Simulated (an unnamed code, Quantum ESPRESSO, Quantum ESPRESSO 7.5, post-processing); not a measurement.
## Gate doping of 1T-TiTe2, 1 layer

Wanted: induced charge and band edges of 1T-TiTe2, 1 layer beside a charged plate.

Method: plane-wave DFT, LDA, GBRV ultrasoft pseudopotentials (geometry by the unnamed code with PAW datasets; geometry under PBE), in Quantum ESPRESSO 7.5.

Most raw output is cut from this account.

### Step 1. Set-up

The cell holds 3 atoms: 2 Te and 1 Ti. Cell: a = 3.750 Å, b = 3.750 Å, c = 25.676 Å, α = 90.0°, β = 90.0°, γ = 120.0°. It derives from TiTe2. Vacuum lies along c.

### Step 2. Relaxation with the unnamed code

The geometry comes first, from a plane-wave PAW code, so that the later runs on this slab share one structure.

Contents of input.yaml:

```yaml
crystal:
  lattice:
    - [3.75, 0.0, 0.0]
    - [-1.875, 3.2475952642, 0.0]
    - [0.0, 0.0, 25.6759216531]
  atoms:
    - { symbol: Te, position: [0.6666666667, 0.3333333333, 0.4284169483] }
    - { symbol: Ti, position: [0.0, 0.0, 0.5] }
    - { symbol: Te, position: [0.3333333333, 0.6666666667, 0.5715830517] }
kpoints:
  mp_grid: { grid: [12, 12, 1] }
hamiltonian:
  xc: pbe
scf:
  occupations: { method: fermi_dirac, width: 0.05 }
  convergence: { dr2_threshold: 1.0e-08 }
efield:
  axis: 3
  dipole_correction: true
  ramp_position: 0.97
  ramp_width: 0.04
relax:
  f_tol: 0.01
  cell: { fix: [c, alpha, beta] }
output:
  write_potential: true
  write_density: true
  volumetric_format: npy
```

On the command line:

```sh
> dft run input.yaml --threads 4 --pin off --max-ram 8192MiB --backend cpu --events-out ev --progress --plain --runs-dir out
```

Elapsed: 12 s, on 4 threads of AMD EPYC 9R14 (Zen 4), shared host; peak memory 0.73 GiB.

Step by step:

| step | energy less that of the first step (eV) | largest force component (eV/Å) | pressure (GPa) | volume (Å³) |
| --- | --- | --- | --- | --- |
| 1 | 0.0000 | 0.7298 | -0.84 | 312.69 |
| 2 | 0.0108 | 0.8638 | 0.97 | 314.52 |
| 3 | -0.0699 | 0.0573 | -0.08 | 314.00 |
| 4 | -0.0703 | 0.0046 | 0.00 | 313.55 |
| 5* | -0.0703 | 0.0046 | 0.00 | 313.55 |

Relaxation steps marked * repeat the geometry before them on a plane-wave basis chosen anew for their cell, so energy and pressure can jump there. Relaxation step 2 was tried and not accepted.

| cell as run | before | after | change |
| --- | --- | --- | --- |
| a (Å) | 3.750 | 3.755 | +0.1 % |
| b (Å) | 3.750 | 3.755 | +0.1 % |

The atoms that moved most (Å, along periodic axes as changes of fractional coordinates times the final cell, across vacuum about the mean position):

| atom | dx | dy | dz | length |
| --- | --- | --- | --- | --- |
| Te3 | 0.000 | 0.000 | -0.097 | 0.097 |
| Te1 | 0.000 | 0.000 | 0.097 | 0.097 |

Final coordinates:

```xyz
3
Lattice="3.7551 0.0000 0.0000 -1.8776 3.2520 0.0000 0.0000 0.0000 25.6759" Properties=species:S:1:pos:R:3
Te    1.8776    1.0840   11.0966
Ti    0.0000    0.0000   12.8380
Te    0.0000    2.1680   14.5794
```

Numbers from this step:

```
free energy                     : -16461.6634 eV
energy at zero smearing         : -16461.6582 eV
smearing term TS                : 0.01051 eV
Fermi energy                    : -1.002 eV
symmetry operations             : 6
work function of the upper face : 4.859 eV
work function of the lower face : 4.859 eV
dipole along the normal         : -1.69e-6 e·Å
```

### Step 3. Self-consistent run: neutral sheet, no gate

The neutral sheet is the reference for densities and bands.

Level of this step: plane-wave DFT, LDA, GBRV ultrasoft pseudopotentials (Quantum ESPRESSO 7.5).

Contents of g0.in:

```
&control
  prefix = 'g0'
  outdir = './out'
  pseudo_dir = './pseudo'
  calculation = 'scf'
  tprnfor = .true.
  tefield = .true.
  dipfield = .true.
/
&system
  ibrav = 0
  nat = 3
  ntyp = 2
  ecutwfc = 40
  ecutrho = 200
  occupations = 'smearing'
  smearing = 'fd'
  degauss = 0.004
  edir = 3
  emaxpos = 0.213893
  eopreg = 0.01
  eamp = 0.0
  nbnd = 18
/
&electrons
  conv_thr = 1e-07
  mixing_beta = 0.4
  electron_maxstep = 120
  mixing_mode = 'local-TF'
/
ATOMIC_SPECIES
  Te  127.6000  te_lda_v1.uspp.F.UPF
  Ti  47.8670  ti_lda_v1.4.uspp.F.UPF
CELL_PARAMETERS angstrom
  3.75510596084128 0.00000000000000 0.00000000000000
  -1.87755298042064 3.25201715599092 0.00000000000000
  0.00000000000000 0.00000000000000 25.67592165310000
ATOMIC_POSITIONS crystal
  Te  0.666666666667 0.333333333333 0.432178117795
  Ti  0.000000000000 -0.000000000000 0.500000000817
  Te  0.333333333333 0.666666666667 0.567821881388
K_POINTS automatic
  12 12 1 0 0 0
```

On the command line:

```sh
> OMP_NUM_THREADS=1 mpirun -n 4 pw.x -nk 4 -in g0.in > g0.out
```

Numbers from this step:

```
free energy                          : -2346.4108 eV
energy at zero smearing              : -2346.4045 eV
Fermi energy                         : -1.885 eV
dipole along the normal              : 3.75e-4 e·Å
valence top, on the run's zero       : -1.446 eV
conduction bottom, on the run's zero : -1.998 eV
```

By band count these two levels touch or overlap: there is no gap, and they are no band edges.

The run needed 20 iterations to bring the estimated error under 1e-07 Ry.

### Step 4. Density by pp.x

plot_num = 0 writes the valence density.

Contents of g0.rho.in:

```
&inputpp
  prefix = 'g0'
  outdir = './out'
  filplot = 'g0.rho.dat'
  plot_num = 0
/
```

On the command line:

```sh
> OMP_NUM_THREADS=1 mpirun -n 4 pp.x -in g0.rho.in > g0.rho.out
```

Read from the output:

| Property | Result |
| --- | --- |
| electrons by integration | 24.00 e |

Mean over planes. The valence density, planar mean by z:

z (Å), valence density, planar mean (e/Å³) and a bar:
```
        7      0.000 
        8      0.000 
        9      0.007 
       10      0.101 ###
       11      0.232 ########
       12      0.276 #########
       13      0.873 ##############################
       14      0.265 #########
       15      0.215 #######
       16      0.046 ##
       17      0.003 
       18      0.000 
       19      0.000
```

Valence density in the ca plane at fractional y = 0.333, with atoms of Te within 0.2 Å of it. It is the smooth field of the valence electrons, not physical close to the nuclei.

Ten even steps from '0' (0.00 e/Å³) to '9' (0.50 e/Å³), each cell a mean:
```
00000000000000001468996422233332100000000000
00000000000000013797689632111111000000000000
00000000000000014983459731111110000000000000
00000000000000014983459731111100000000000000
00000000000000013796689631111111000000000000
00000000000000001479997432223332100000000000
00000000000000000134554333345653210000000000
00000000000000000012222334567875310000000000
00000000000000000012222334567875310000000000
00000000000000000124444333456654210000000000
```
Columns run along c (16.0 Å, from fractional 0.15 to 0.78 of the cell), rows up along a (3.8 Å). Atoms in or near the plane, at fractional coordinates: Te at (0.43, 0.67).

### Step 5. Potential by pp.x

The neutral sheet's potential is written as the reference.

Contents of g0.pot.in:

```
&inputpp
  prefix = 'g0'
  outdir = './out'
  filplot = 'g0.pot.dat'
  plot_num = 11
/
```

On the command line:

```sh
> OMP_NUM_THREADS=1 mpirun -n 4 pp.x -in g0.pot.in > g0.pot.out
```

### Step 6. Band structure: neutral sheet, no gate

The density is frozen and the levels are solved along a path.

g0.bands.in, as its differences from the input of step 3:

```diff
@@ -1,7 +1,6 @@
 &control
-  prefix = 'g0'
+  prefix = 'g0.bands'
   outdir = './out'
   pseudo_dir = './pseudo'
-  calculation = 'scf'
-  tprnfor = .true.
+  calculation = 'bands'
   tefield = .true.
@@ -41,3 +40,7 @@
   Te  0.333333333333 0.666666666667 0.567821881388
-K_POINTS automatic
-  12 12 1 0 0 0
+K_POINTS crystal_b
+4
+  0.0000000000 0.0000000000 0.0000000000 14
+  0.5000000000 0.0000000000 0.0000000000 14
+  0.3333333333 0.3333333333 0.0000000000 14
+  0.0000000000 0.0000000000 0.0000000000 1
```

On the command line:

```sh
> cp -r out/g0.save out/g0.bands.save
> cp out/g0.xml out/g0.bands.xml
> OMP_NUM_THREADS=1 mpirun -n 4 pw.x -nk 4 -in g0.bands.in > g0.bands.out
```

Read from the output:

* valence top, on the run's zero: -1.440 eV
* conduction bottom, on the run's zero: -1.992 eV

Band numbers count within the set of bands kept for display. The electronic bands at the labelled points (eV, zero at the Fermi level; # counts the bands kept):

| point | #3 | #4 | #5 | #6 | #7 | #8 | #9 | #10 |
| --- | --- | --- | --- | --- | --- | --- | --- | --- |
| Γ | -1.42 | -1.38 | 0.45 | 0.45 | 0.50 | 1.18 | 1.18 | 3.40 |
| halfway | -2.31 | -1.42 | -0.97 | -0.42 | 0.18 | 1.30 | 1.43 | 2.26 |
| M | -2.24 | -1.69 | -1.68 | -0.58 | -0.11 | 1.20 | 1.50 | 3.01 |
| halfway | -2.38 | -2.13 | -1.83 | -1.75 | 0.62 | 1.27 | 1.39 | 2.32 |
| K | -3.56 | -2.64 | -1.86 | -1.86 | 1.05 | 1.22 | 1.22 | 2.47 |
| halfway | -2.58 | -1.60 | -1.43 | -0.86 | 0.56 | 1.13 | 1.45 | 2.19 |
| Γ | -1.42 | -1.38 | 0.45 | 0.45 | 0.50 | 1.18 | 1.18 | 3.40 |

By band count these two levels touch or overlap: there is no gap, and they are no band edges.

### Step 7. Ground state: charge -0.0244 e against a gate

gate = .true. adds a charged plate at zgate that balances tot_charge; a barrier (block_1 to block_2, block_height) keeps the electrons off it, and dipfield leaves the far side free of field. Negative tot_charge adds electrons. The total energies that the log prints beside a gate are not used here.

g1.in, as its differences from the input of step 3:

```diff
@@ -1,3 +1,3 @@
 &control
-  prefix = 'g0'
+  prefix = 'g1'
   outdir = './out'
@@ -8,2 +8,3 @@
   dipfield = .true.
+  gate = .true.
 /
@@ -22,2 +23,8 @@
   eamp = 0.0
+  zgate = 0.225893
+  block = .true.
+  block_1 = 0.147999
+  block_2 = 0.303787
+  block_height = 2.0
+  tot_charge = -0.0244
   nbnd = 18
@@ -29,2 +36,3 @@
   mixing_mode = 'local-TF'
+  startingpot = 'file'
 /
```

On the command line:

```sh
> cp -r out/g0.save out/g1.save
> OMP_NUM_THREADS=1 mpirun -n 4 pw.x -nk 4 -in g1.in > g1.out
```

Read from the output:

| Item | Value |
| --- | --- |
| Fermi energy | -1.722 eV |

The run needed 14 iterations to bring the estimated error under 1e-07 Ry.

### Step 8. Density by pp.x

Contents of g1.rho.in:

```
&inputpp
  prefix = 'g1'
  outdir = './out'
  filplot = 'g1.rho.dat'
  plot_num = 0
/
```

On the command line:

```sh
> OMP_NUM_THREADS=1 mpirun -n 4 pp.x -in g1.rho.in > g1.rho.out
```

Read from the output:

```
electrons by integration : 24.02 e
```

The density integrates to 24.024 electrons, as the 24.02 of the input ask.

### Step 9. Potential by pp.x

The potential should show the barrier, the kink at the plate, the step of the dipole correction and a flat far side.

Contents of g1.pot.in:

```
&inputpp
  prefix = 'g1'
  outdir = './out'
  filplot = 'g1.pot.dat'
  plot_num = 11
/
```

On the command line:

```sh
> OMP_NUM_THREADS=1 mpirun -n 4 pp.x -in g1.pot.in > g1.pot.out
```

Electrostatic potential energy of an electron, with the sawtooth; zero at the Fermi level. The potential energy, planar mean by z:

| z (Å) | potential energy, planar mean (eV) |
| --- | --- |
| 0 | 5.12 |
| 1 | 5.12 |
| 2 | 5.12 |
| 3 | 5.12 |
| 4 | 26.0 |
| 5 | 32.3 |
| 6 | 30.9 |
| 7 | 31.2 |
| 8 | 4.37 |
| 9 | 4.59 |
| 10 | 2.35 |
| 11 | 19.4 |
| 12 | -2.11 |
| 13 | -10.4 |
| 14 | 6.09 |
| 15 | 12.5 |
| 16 | 4.03 |
| 17 | 5.05 |
| 18 | 5.11 |
| 19 | 5.12 |
| 20 | 5.12 |
| 21 | 5.12 |
| 22 | 5.12 |
| 23 | 5.12 |
| 24 | 5.12 |
| 25 | 5.12 |

### Step 10. Induced charge

Planar mean against z:

| z (Å) | planar mean (e/Å³) |
| --- | --- |
| 5 | -1.2e-7 |
| 6 | -1.6e-6 |
| 7 | -2.2e-5 |
| 8 | -6.0e-5 |
| 9 | 4.4e-4 |
| 10 | 0.00140 |
| 11 | 3.0e-4 |
| 12 | 6.9e-5 |
| 13 | -1.4e-4 |
| 14 | 6.7e-5 |
| 15 | 2.6e-5 |
| 16 | -1.6e-5 |
| 17 | -3.7e-6 |
| 18 | -5.7e-7 |
| 19 | -6.3e-8 |

Table of running integral, electrons below z by z:

z (Å), running integral, electrons below z (e/Å²) and a bar from the least value:
```
        5    0.00000 #
        6    0.00000 #
        7   -0.00001 #
        8   -0.00007 
        9    0.00008 ##
       10    0.00114 #################
       11    0.00185 ###########################
       12    0.00206 ##############################
       13    0.00190 ############################
       14    0.00197 #############################
       15    0.00202 #############################
       16    0.00201 #############################
       17    0.00200 #############################
       18    0.00200 #############################
       19    0.00200 #############################
       20    0.00200 #############################
       21    0.00200 #############################
       22    0.00200 #############################
       23    0.00200 #############################
       24    0.00200 #############################
       25    0.00200 #############################
```

### Step 11. Self-consistent run: charge -0.0731 e against a gate

g2.in, as its differences from the input of step 7:

```diff
@@ -1,3 +1,3 @@
 &control
-  prefix = 'g1'
+  prefix = 'g2'
   outdir = './out'
@@ -28,3 +28,3 @@
   block_height = 2.0
-  tot_charge = -0.0244
+  tot_charge = -0.0731
   nbnd = 18
```

On the command line:

```sh
> cp -r out/g1.save out/g2.save
> OMP_NUM_THREADS=1 mpirun -n 4 pw.x -nk 4 -in g2.in > g2.out
```

Read from the output:

* Fermi energy: -1.426 eV

### Step 12. Valence density

Contents of g2.rho.in:

```
&inputpp
  prefix = 'g2'
  outdir = './out'
  filplot = 'g2.rho.dat'
  plot_num = 0
/
```

On the command line:

```sh
> OMP_NUM_THREADS=1 mpirun -n 4 pp.x -in g2.rho.in > g2.rho.out
```

This step gave:

- electrons by integration: 24.07 e

### Step 13. Potential by pp.x

plot_num = 11 writes the bare and Hartree potential. It leaves out exchange and correlation, which fade slowly, so it flattens close to the surface.

Contents of g2.pot.in:

```
&inputpp
  prefix = 'g2'
  outdir = './out'
  filplot = 'g2.pot.dat'
  plot_num = 11
/
```

On the command line:

```sh
> OMP_NUM_THREADS=1 mpirun -n 4 pp.x -in g2.pot.in > g2.pot.out
```

### Step 14. Bands along a path: charge -0.0731 e against a gate

g2.bands.in, as its differences from the input of step 6:

```diff
@@ -1,3 +1,3 @@
 &control
-  prefix = 'g0.bands'
+  prefix = 'g2.bands'
   outdir = './out'
@@ -7,2 +7,3 @@
   dipfield = .true.
+  gate = .true.
 /
@@ -21,2 +22,8 @@
   eamp = 0.0
+  zgate = 0.225893
+  block = .true.
+  block_1 = 0.147999
+  block_2 = 0.303787
+  block_height = 2.0
+  tot_charge = -0.0731
   nbnd = 18
```

On the command line:

```sh
> cp -r out/g2.save out/g2.bands.save
> cp out/g2.xml out/g2.bands.xml
> OMP_NUM_THREADS=1 mpirun -n 4 pw.x -nk 4 -in g2.bands.in > g2.bands.out
```

This step gave:

```
valence top, on the run's zero       : -1.035 eV
conduction bottom, on the run's zero : -1.607 eV
```

Band numbers count within the set of bands kept for display. Electronic bands along the path, in eV, zero at the Fermi level; # counts the bands kept:

| point | #3 | #4 | #5 | #6 | #7 | #8 | #9 | #10 |
| --- | --- | --- | --- | --- | --- | --- | --- | --- |
| Γ | -1.48 | -1.48 | 0.39 | 0.39 | 0.42 | 1.09 | 1.09 | 3.31 |
| halfway | -2.40 | -1.49 | -1.11 | -0.49 | 0.11 | 1.22 | 1.36 | 2.16 |
| M | -2.36 | -1.82 | -1.76 | -0.67 | -0.18 | 1.15 | 1.45 | 2.89 |
| halfway | -2.48 | -2.21 | -1.97 | -1.85 | 0.55 | 1.21 | 1.33 | 2.23 |
| K | -3.62 | -2.74 | -2.04 | -1.93 | 1.00 | 1.14 | 1.15 | 2.37 |
| halfway | -2.67 | -1.68 | -1.52 | -0.98 | 0.49 | 1.04 | 1.38 | 2.11 |
| Γ | -1.48 | -1.48 | 0.39 | 0.39 | 0.42 | 1.09 | 1.09 | 3.31 |

By band count these two levels touch or overlap: there is no gap, and they are no band edges.

### Step 15. Induced charge

The planar mean by z:

| z (Å) | planar mean (e/Å³) |
| --- | --- |
| 5.0 | -1.4e-7 |
| 5.5 | -4.3e-7 |
| 6.0 | -1.5e-6 |
| 6.5 | -5.8e-6 |
| 7.0 | -2.1e-5 |
| 7.5 | -5.4e-5 |
| 8.0 | 8.0e-5 |
| 8.5 | 5.8e-4 |
| 9.0 | 0.00161 |
| 9.5 | 0.00313 |
| 10.0 | 0.00373 |
| 10.5 | 0.00157 |
| 11.0 | 7.9e-4 |
| 11.5 | 7.5e-4 |
| 12.0 | 1.3e-4 |
| 12.5 | -8.7e-4 |
| 13.0 | -3.2e-4 |
| 13.5 | 4.3e-4 |
| 14.0 | 1.8e-4 |
| 14.5 | 1.4e-4 |
| 15.0 | 7.1e-5 |
| 15.5 | -7.6e-5 |
| 16.0 | -7.3e-5 |
| 16.5 | -3.9e-5 |
| 17.0 | -1.7e-5 |
| 17.5 | -6.8e-6 |
| 18.0 | -2.5e-6 |
| 18.5 | -8.4e-7 |
| 19.0 | -2.6e-7 |

The running integral, electrons below z by z:

| z (Å) | running integral, electrons below z (e/Å²) |
| --- | --- |
| 5.5 | -1.8e-7 |
| 6.0 | -6.8e-7 |
| 6.5 | -2.5e-6 |
| 7.0 | -9.5e-6 |
| 7.5 | -3.0e-5 |
| 8.0 | -3.0e-5 |
| 8.5 | 1.5e-4 |
| 9.0 | 7.3e-4 |
| 9.5 | 0.00199 |
| 10.0 | 0.00383 |
| 10.5 | 0.00512 |
| 11.0 | 0.00557 |
| 11.5 | 0.00593 |
| 12.0 | 0.00619 |
| 12.5 | 0.00589 |
| 13.0 | 0.00572 |
| 13.5 | 0.00582 |
| 14.0 | 0.00596 |
| 14.5 | 0.00603 |
| 15.0 | 0.00609 |
| 15.5 | 0.00607 |
| 16.0 | 0.00603 |
| 16.5 | 0.00601 |
| 17.0 | 0.00599 |
| 17.5 | 0.00599 |
| 18.0 | 0.00599 |
| 18.5 | 0.00599 |
| 19.0 | 0.00599 |
| 19.5 | 0.00599 |
| 20.0 | 0.00599 |
| 20.5 | 0.00599 |
| 21.0 | 0.00599 |
| 21.5 | 0.00599 |
| 22.0 | 0.00599 |
| 22.5 | 0.00599 |
| 23.0 | 0.00599 |
| 23.5 | 0.00599 |
| 24.0 | 0.00599 |
| 24.5 | 0.00599 |
| 25.0 | 0.00599 |
| 25.5 | 0.00599 |

### Step 16. Self-consistent run: charge -0.1461 e against a gate

g3.in, as its differences from the input of step 11:

```diff
@@ -1,3 +1,3 @@
 &control
-  prefix = 'g2'
+  prefix = 'g3'
   outdir = './out'
@@ -28,3 +28,3 @@
   block_height = 2.0
-  tot_charge = -0.0731
+  tot_charge = -0.1461
   nbnd = 18
```

On the command line:

```sh
> cp -r out/g2.save out/g3.save
> OMP_NUM_THREADS=1 mpirun -n 4 pw.x -nk 4 -in g3.in > g3.out
```

This step gave:

| Item | Value |
| --- | --- |
| Fermi energy | -0.9977 eV |

### Step 17. Density by pp.x

Contents of g3.rho.in:

```
&inputpp
  prefix = 'g3'
  outdir = './out'
  filplot = 'g3.rho.dat'
  plot_num = 0
/
```

On the command line:

```sh
> OMP_NUM_THREADS=1 mpirun -n 4 pp.x -in g3.rho.in > g3.rho.out
```

This step gave:

```
electrons by integration : 24.15 e
```

### Step 18. Electrostatic potential

Contents of g3.pot.in:

```
&inputpp
  prefix = 'g3'
  outdir = './out'
  filplot = 'g3.pot.dat'
  plot_num = 11
/
```

On the command line:

```sh
> OMP_NUM_THREADS=1 mpirun -n 4 pp.x -in g3.pot.in > g3.pot.out
```

Each curve counts from the Fermi level of its own run.

The runs together. The potential energy by z:

| z (Å) | 2.0×10¹³ electrons per cm² (eV) | 6.0×10¹³ electrons per cm² (eV) | 1.20×10¹⁴ electrons per cm² (eV) |
| --- | --- | --- | --- |
| 0 | 5.12 | 5.07 | 4.99 |
| 1 | 5.12 | 5.07 | 4.99 |
| 2 | 5.12 | 5.07 | 4.99 |
| 3 | 5.12 | 5.07 | 4.99 |
| 4 | 26.0 | 26.0 | 25.9 |
| 5 | 32.3 | 32.3 | 32.2 |
| 6 | 30.9 | 28.1 | 24.1 |
| 7 | 31.2 | 29.2 | 26.2 |
| 8 | 4.37 | 3.04 | 1.18 |
| 9 | 4.59 | 3.95 | 3.08 |
| 10 | 2.35 | 2.17 | 1.92 |
| 11 | 19.4 | 19.4 | 19.3 |
| 12 | -2.11 | -2.16 | -2.25 |
| 13 | -10.4 | -10.4 | -10.5 |
| 14 | 6.09 | 6.07 | 6.02 |
| 15 | 12.5 | 12.5 | 12.5 |
| 16 | 4.03 | 3.99 | 3.92 |
| 17 | 5.05 | 5.01 | 4.93 |
| 18 | 5.11 | 5.06 | 4.99 |
| 19 | 5.12 | 5.07 | 4.99 |
| 20 | 5.12 | 5.07 | 4.99 |
| 21 | 5.12 | 5.07 | 4.99 |
| 22 | 5.12 | 5.07 | 4.99 |
| 23 | 5.12 | 5.07 | 4.99 |
| 24 | 5.12 | 5.07 | 4.99 |
| 25 | 5.12 | 5.07 | 4.99 |

(Part 1 of 2 ends here.)

[Logs are printed without paths, hosts, clocks, repeated set-up lines and the standing remarks that a program may print on its own settings, such as how far it seeks lower states.]

[Hosts, paths, dates, database ids (printed as entryN), source tags and the programs' standing remarks are cut or masked in the printed files.]

[Maps of the electrostatic potential energy from the unnamed code leave out the sawtooth potential of an applied field or a dipole correction, so their vacuum need not be flat; planar profiles and work functions include it.]
